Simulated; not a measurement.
# Cd/SiC/Cd: the effect of an inserted layer, part 5 of 7

The clean Cd/SiC/Cd junction against two with a changed interface. Both electrodes are Cd hcp(0001); the barrier is SiC wurtzite(0001) (whole bilayers). In the first transport cell, after relaxation, the nearest pair of electrode and barrier is Cd–C at 2.26 Å, along the normal, at the lower face and Cd–Si at 3.14 Å, at a slant, at the upper one. Added layers are forced onto the same net, whatever their own spacing. All share a net of side 3.03 Å, which strains the lower electrode by +0.0 % and the barrier by -1.9 %, against typed lattice constants near PBE's. The first steps treat the bulk electrodes alone.

PBE DFT, plane waves, PAW files (the session's first sound run).

So far, transmission at the Fermi level (a spin, zone mean): step 4 (transmission over a wide range of energy, inserted clean, atomic planes in the …) 0.00853; step 5 (conductance on a fine mesh, inserted clean, atomic planes in the barrier 8) 0.00838.

## Step 7: Transmission over a wide range of energy, inserted 2 monolayer of Hf at the left face, gap between the electrodes 18.48 Å

This step: PBE DFT, plane waves, PAW files; ballistic transmission by layer matching between semi-infinite leads.

System of this step: Cd/2 monolayer of Hf/SiC/Cd. The cell holds 32 atoms: 22 Cd, 2 Hf, 4 C and 4 Si. Its edges and angles: a = 3.030 Å, b = 3.030 Å, c = 90.753 Å, α = 90.0°, β = 90.0°, γ = 120.0°. Regions: left electrode, 11 atoms (11 Cd); barrier, 10 atoms (2 Hf, 4 C and 4 Si); right electrode, 11 atoms (11 Cd). Vacuum lies along c.

A wide window again for the changed junction, to set beside the clean one.

input.yaml reads:

```yaml
crystal:
  lattice:
    - [3.03, 0.0, 0.0]
    - [-1.515, 2.6240569735, 0.0]
    - [0.0, 0.0, 90.7527510564]
  atoms:
    - { symbol: Cd, position: [0.33333333, 0.66666667, 0.077132648] }
    - { symbol: Cd, position: [0.0, 0.0, 0.1095419173] }
    - { symbol: Cd, position: [0.33333333, 0.66666667, 0.1419511866] }
    - { symbol: Cd, position: [0.0, 0.0, 0.1743604559] }
    - { symbol: Cd, position: [0.33333333, 0.66666667, 0.2067697252] }
    - { symbol: Cd, position: [0.0, 0.0, 0.2391789945] }
    - { symbol: Cd, position: [0.33333333, 0.66666667, 0.2715882639] }
    - { symbol: Cd, position: [0.0, 0.0, 0.3039975332] }
    - { symbol: Cd, position: [0.33333333, 0.66666667, 0.3364068025] }
    - { symbol: Cd, position: [0.0, 0.0, 0.3688160718] }
    - { symbol: Cd, position: [0.33333333, 0.66666667, 0.3976735675] }
    - { symbol: Hf, position: [0.66666667, 0.33333333, 0.4267437034] }
    - { symbol: Hf, position: [0.0, 0.0, 0.4572424514] }
    - { symbol: C, position: [0.0, 0.0, 0.4815225315] }
    - { symbol: Si, position: [0.33333333, 0.66666667, 0.4881116126] }
    - { symbol: C, position: [0.33333333, 0.66666667, 0.5094710849] }
    - { symbol: Si, position: [0.0, 0.0, 0.5162640431] }
    - { symbol: C, position: [0.0, 0.0, 0.5375077706] }
    - { symbol: Si, position: [0.33333333, 0.66666667, 0.5443331906] }
    - { symbol: C, position: [0.33333333, 0.66666667, 0.5656514784] }
    - { symbol: Si, position: [0.0, 0.0, 0.5727327728] }
    - { symbol: Cd, position: [0.33333333, 0.66666667, 0.6013403062] }
    - { symbol: Cd, position: [0.0, 0.0, 0.6311839282] }
    - { symbol: Cd, position: [0.33333333, 0.66666667, 0.6635931975] }
    - { symbol: Cd, position: [0.0, 0.0, 0.6960024668] }
    - { symbol: Cd, position: [0.33333333, 0.66666667, 0.7284117361] }
    - { symbol: Cd, position: [0.0, 0.0, 0.7608210055] }
    - { symbol: Cd, position: [0.33333333, 0.66666667, 0.7932302748] }
    - { symbol: Cd, position: [0.0, 0.0, 0.8256395441] }
    - { symbol: Cd, position: [0.33333333, 0.66666667, 0.8580488134] }
    - { symbol: Cd, position: [0.0, 0.0, 0.8904580827] }
    - { symbol: Cd, position: [0.33333333, 0.66666667, 0.922867352] }
kpoints:
  mp_grid: { grid: [12, 12, 1] }
scf:
  occupations: { method: fermi_dirac, width: 0.1 }
  max_iter: 150
hamiltonian:
  xc: pbe
output:
  transmission:
    kmesh: [12, 12]
    e_range: [-2, 3]
    de: 0.1
    leads: [[4, 6], [26, 28]]
  dos: { projected: true, e_range: [-6, 5], de: 0.05 }
  write_potential: true
  write_density: true
  volumetric_format: npy
  elf: true
```

On the command line:

```sh
> dft run input.yaml --threads 4 --pin off --max-ram 10240MiB --backend cpu --events-out ev --progress --plain --runs-dir out
```

Numbers of over 12 decimals in the logs are rounded to 6 here.

Output:

```text
[...]
Crystal: 32 atoms, lattice volume = 721.565 Å³
Basis set: ecut = 420 eV, 13911 PW (Γ)
Bands: 315, of which v1, the nominal top of the filled ones, is band 262 counted from 1 (261 counted from 0)
Symmetry: 6 space group operations
[...]
k-points: 19 of 144 (time reversal used)
[...]
SCF iter   1: F=—  HF=-216587.258073 eV  |F-HF|=—  |Δ(HF+E_count)|=         —  Δρ=4.48e-3  dr2=3.36e1  ethr=1.77e-3  ⟨swp⟩=5.4  Hψ=22574  notcnv=0  defer=254
[...]
SCF iter   9: F=-216587.040899 eV  HF=-216587.040899 eV  |F-HF|=5.67e-8  |Δ(HF+E_count)|=   1.39e-8  Δρ=1.35e-6  dr2=6.86e-8  ethr=1.91e-11  ⟨swp⟩=12.3  Hψ=31110  notcnv=0
SCF 1 converged in 9 iterations: F = -216587.040899 eV  dr2 = 6.86e-8
[...]
transmission: 158 of 1558 steps passed
transmission: 314 of 1558 steps passed
[...]
transmission: 1558 of 1558 steps passed
[...]
SCF converged after 9 iterations
Free energy (F): -216587.040899 eV
[...]
Internal energy: -216586.718999 eV  (E = F + TS)
E sigma→0 (E₀):  -216586.879949 eV
Entropy (-TS):   -0.321900 eV (-10.059 meV/atom)
Fermi energy:    11.516025 eV
[...]
--- Band table (eV; the first three rows and the last of 19) ---
  k-point 0: bands = [... 258 lower, 9.8799, 10.0608, 10.2539, 10.2539, 10.6406, 10.6745, 10.7341, 10.7341, ... 49 higher]
  k-point 1: bands = [... 258 lower, 9.8259, 9.9257, 10.1053, 10.1495, 10.2469, 10.6229, 10.7927, 10.8465, ... 49 higher]
  k-point 2: bands = [... 258 lower, 9.7448, 9.8321, 10.0881, 10.3215, 10.4371, 10.4978, 11.2367, 11.2786, ... 49 higher]
  k-point 18: bands = [... 258 lower, 12.0813, 12.0860, 12.1113, 12.1298, 12.1698, 12.1927, 12.2609, 12.2940, ... 49 higher]
--- Transmission ---
  basis      : 73 plane waves across, 82 finite elements along
  points     : 19, standing for a mesh of 12 x 12
[...]
channels       : 6.319444e-1 a spin
[...]
slowest decay  : 0.0774 /Å at (0.4167, 0.0000)
[...]
channels       : 6.319444e-1 a spin
[...]
slowest decay  : 0.0769 /Å at (0.4167, 0.0000)
  junction   : crystal 0 to crystal 1, 20.24 to 67.58 Å
    transmission   : 1.090449e-2 a spin
[...]
```

The job ended after 7.8 min (4 threads of Intel Xeon at 2.50GHz (Skylake/Cascade Lake), shared host; peak memory 7 GiB).

Numbers from this step:

| Item | Value |
| --- | --- |
| free energy | -216587.0409 eV |
| Fermi energy | 11.52 eV |
| transmission at the Fermi level (a spin, zone mean) | 0.01090 |
| channels of the lower lead | 0.6319 |
| channels of the upper lead | 0.6319 |
| potential step in the lower lead | 64.9 meV |
| potential step in the upper lead | 37.9 meV |

One spin. The transmission, zone mean by energy, zero at the Fermi level:

energy (eV), transmission, zone mean and a bar:
```
    -2.00      0.067 ################
    -1.80      0.065 ###############
    -1.70      0.099 ########################
    -1.50      0.050 ############
    -1.40      0.074 ##################
    -1.30      0.055 #############
    -1.00      0.028 ######
    -0.80      0.016 ###
    -0.60      0.006 #
    -0.30      0.004 
    -0.10      0.030 #######
     0.00      0.011 ##
     0.10      0.003 
     0.40      0.010 ##
     0.60      0.011 ##
     0.90      0.007 #
     1.10      0.012 ##
     1.30      0.009 #
     1.50      0.079 ###################
     1.60      0.011 ##
     1.80      0.018 ####
     2.00      0.008 #
     2.30      0.017 ###
     2.50      0.040 #########
     2.60      0.073 #################
     2.80      0.019 ####
     2.90      0.125 ##############################
     3.00      0.089 #####################
```

One spin. Open channels, zone mean, lower lead = upper lead against energy, zero at the Fermi level:

energy (eV), open channels, zone mean, lower lead = upper lead and a bar from the least value:
```
    -2.00       0.69 #######
    -1.80       0.69 #######
    -1.70       0.72 #######
    -1.50       0.72 #######
    -1.30       0.72 #######
    -1.10       0.80 ##########
    -1.00       0.80 ##########
    -0.80       0.76 #########
    -0.60       0.59 ###
    -0.40       0.51 
    -0.30       0.55 #
    -0.10       0.61 ####
     0.00       0.63 ####
     0.10       0.66 #####
     0.20       0.83 ###########
     0.40       1.03 ###################
     0.60       0.76 #########
     0.80       0.80 ##########
     0.90       0.97 ################
     1.10       1.10 #####################
     1.30       1.13 ######################
     1.40       1.13 ######################
     1.60       1.11 #####################
     1.80       1.19 ########################
     2.00       1.24 ##########################
     2.10       1.24 ##########################
     2.30       1.15 #######################
     2.50       1.36 ##############################
     2.70       1.09 ####################
     2.80       1.01 ##################
     3.00       1.24 ##########################
```

Transmission over k1 and k2. At 0.0000 eV from the Fermi level.

Values, 12 rows by 12 columns:
```
0.0000 0.0000 0.0000 0.0000 0.0000 0.0000 0.0000 0.0000 0.0000 0.0957 0.0957 0.0000
0.0006 0.0000 0.0000 0.0010 0.0002 0.0010 0.0000 0.0000 0.0006 0.0957 0.0000 0.0957
0.0002 0.0000 0.0010 0.0013 0.0217 0.0217 0.0013 0.0010 0.0000 0.0002 0.0957 0.0957
0.0006 0.0000 0.0002 0.0217 0.0070 0.0085 0.0070 0.0217 0.0002 0.0000 0.0006 0.0000
0.0000 0.0000 0.0010 0.0217 0.0085 0.0000 0.0000 0.0085 0.0217 0.0010 0.0000 0.0000
0.0132 0.0000 0.0000 0.0013 0.0070 0.0000 0.0004 0.0000 0.0070 0.0013 0.0000 0.0000
0.0000 0.0000 0.0000 0.0010 0.0217 0.0085 0.0000 0.0000 0.0085 0.0217 0.0010 0.0000
0.0006 0.0000 0.0006 0.0000 0.0002 0.0217 0.0070 0.0085 0.0070 0.0217 0.0002 0.0000
0.0002 0.0957 0.0957 0.0002 0.0000 0.0010 0.0013 0.0217 0.0217 0.0013 0.0010 0.0000
0.0006 0.0957 0.0000 0.0957 0.0006 0.0000 0.0000 0.0010 0.0002 0.0010 0.0000 0.0000
0.0000 0.0000 0.0957 0.0957 0.0000 0.0000 0.0000 0.0000 0.0000 0.0000 0.0000 0.0000
0.0132 0.0000 0.0006 0.0002 0.0006 0.0000 0.0132 0.0000 0.0006 0.0002 0.0006 0.0000
```
Columns: k1 (b1) from -0.5 to 0.417; rows upwards: k2 (b2) from -0.5 to 0.417.

Open channels of the lower lead over k1 and k2. At 0.0000 eV from the Fermi level.

Ten even steps from '0' (0.00) to '9' (2.00):
```
000000000550
500555005505
505555550555
505555555050
005555555500
900555555500
000555555550
505055555550
555505555550
550550055500
005500000000
905550905550
```
Columns: k1 (b1) from -0.5 to 0.417; rows upwards: k2 (b2) from -0.5 to 0.417.

Projected DOS an atom over height of the atomic layer and energy from the Fermi level. Layers: Cd Cd Cd Cd Cd Cd Cd Cd Cd Cd Cd Hf Hf C Si C Si C Si C Si Cd Cd Cd Cd Cd Cd Cd Cd Cd Cd Cd; projections on atoms miss part of the total, and the computed bands can run out at the top of the range; a column is the mean of 2 neighbouring layers, the last of those left over.

Ten even steps from '_' (0.02 states/eV) to '@' (1.03 states/eV), each cell a mean:
```
__________==++::::::..__________
__________++++::::::..__________
__________====::::::..__________
__________++++..::::..__________
__________++==__..::..__________
__________++--______..__________
__________==--______..__________
..........====______..__........
..........**%%______............
..........##**______==::........
__________##==______::__________
..........**++______..____......
..........==##::..__............
..........==@@==::..............
::::::::..++%%==--::..::......::
::::::::::==**====--::::::::::::
::::::::::==++++++==::::::::::::
::::::::::--====++==::::::::::::
::::::::..::----====::::::..::::
::::::::....------==::..::::..::
........::..::------::..........
............::::----::..........
```
Columns: height of the atomic layer (Å) from 8.47 to 82.3 (not evenly spaced); rows upwards: energy from the Fermi level (eV) from -6 to 5.05.

Electrostatic potential energy in the ca plane at fractional y = 0.000, with atoms of Cd and Hf and C and Si within 0.2 Å of it. With pseudopotentials it is smooth inside the atoms' cores, unlike the true potential.

Values in eV, 5 rows by 16 columns, each cell a mean:
```
 12  13  10  11   2 -27  -7 -16  -1  12 -21 -19 -14  -5  12 -16
  4  11   2   5  10  -3   7  10   6  12   6   7  10   5  11   6
 -1  10  -4   2  12   8  11  11   2  11  10  12  11   1  10   9
  7  12   5   8   8 -12   3   6   6  12   0   0   7   5  11   2
 13  13  12  12   0 -27  -9 -25  -6  11 -27 -25 -22 -12  12 -21
```
Columns run along c (16.0 Å, from fractional 0.40 to 0.57 of the cell; values clipped at the 3rd and 97th percentile), rows up along a (3.0 Å). Atoms in or near the plane, at fractional coordinates: Hf at (0.46, 0.00), C at (0.48, 0.00), Si at (0.52, 0.00), C at (0.54, 0.00), Si at (0.57, 0.00).

Valence density in the ca plane at fractional y = 0.000, with atoms of Cd and Hf and C and Si within 0.2 Å of it. It is the smooth field of the valence electrons, not physical close to the nuclei.

Values in e/Å³, 5 rows by 16 columns, each cell a mean:
```
 0  0  0  0  1 13  2  1  1  0  0  0  1  1  0  0
 0  0  1  0  0  1  0  0  0  0  0  0  0  0  0  0
 1  0  1  0  0  0  0  0  0  0  0  0  0  0  0  0
 0  0  0  0  0  3  1  1  1  0  0  0  1  1  0  0
 0  0  0  0  1 19  3  1  1  0  0  0  1  1  0  0
```
Columns run along c (16.0 Å, from fractional 0.40 to 0.57 of the cell), rows up along a (3.0 Å). Atoms in or near the plane, at fractional coordinates: Hf at (0.46, 0.00), C at (0.48, 0.00), Si at (0.52, 0.00), C at (0.54, 0.00), Si at (0.57, 0.00).

ELF in the ca plane at fractional y = 0.000, with atoms of Cd and Hf and C and Si within 0.2 Å of it. It is the smooth field of the valence electrons, not physical close to the nuclei.

Values, 5 rows by 16 columns, each cell a mean:
```
0.20 0.36 0.60 0.60 0.59 0.17 0.39 0.59 0.50 0.22 0.21 0.37 0.56 0.20 0.24 0.26
0.41 0.74 0.33 0.61 0.57 0.37 0.73 0.45 0.24 0.22 0.20 0.21 0.24 0.18 0.20 0.21
0.49 0.70 0.20 0.34 0.38 0.46 0.69 0.29 0.18 0.28 0.20 0.21 0.21 0.19 0.21 0.25
0.34 0.69 0.43 0.71 0.62 0.30 0.69 0.53 0.30 0.19 0.20 0.24 0.32 0.18 0.20 0.21
0.16 0.27 0.65 0.46 0.54 0.14 0.28 0.62 0.57 0.24 0.21 0.41 0.65 0.21 0.27 0.29
```
Columns run along c (16.0 Å, from fractional 0.50 to 0.68 of the cell), rows up along a (3.0 Å). Atoms in or near the plane, at fractional coordinates: Si at (0.52, 0.00), C at (0.54, 0.00), Si at (0.57, 0.00), Cd at (0.63, 0.00).

At the Fermi level the transmission is 0.011, as a zone mean for one spin on this coarse mesh. In the worse lead the potential repeats within 65 meV, which the program flags as too much for a lead, so G carries that doubt.

[end of part 5 of 7]

[Logs are printed without paths, hosts, clocks, repeated set-up lines and the standing remarks that a program may print on its own settings, such as how far it seeks lower states.]

[Hosts, paths, dates, database ids (printed as entryN), source tags and the programs' standing remarks are cut or masked in the printed files.]
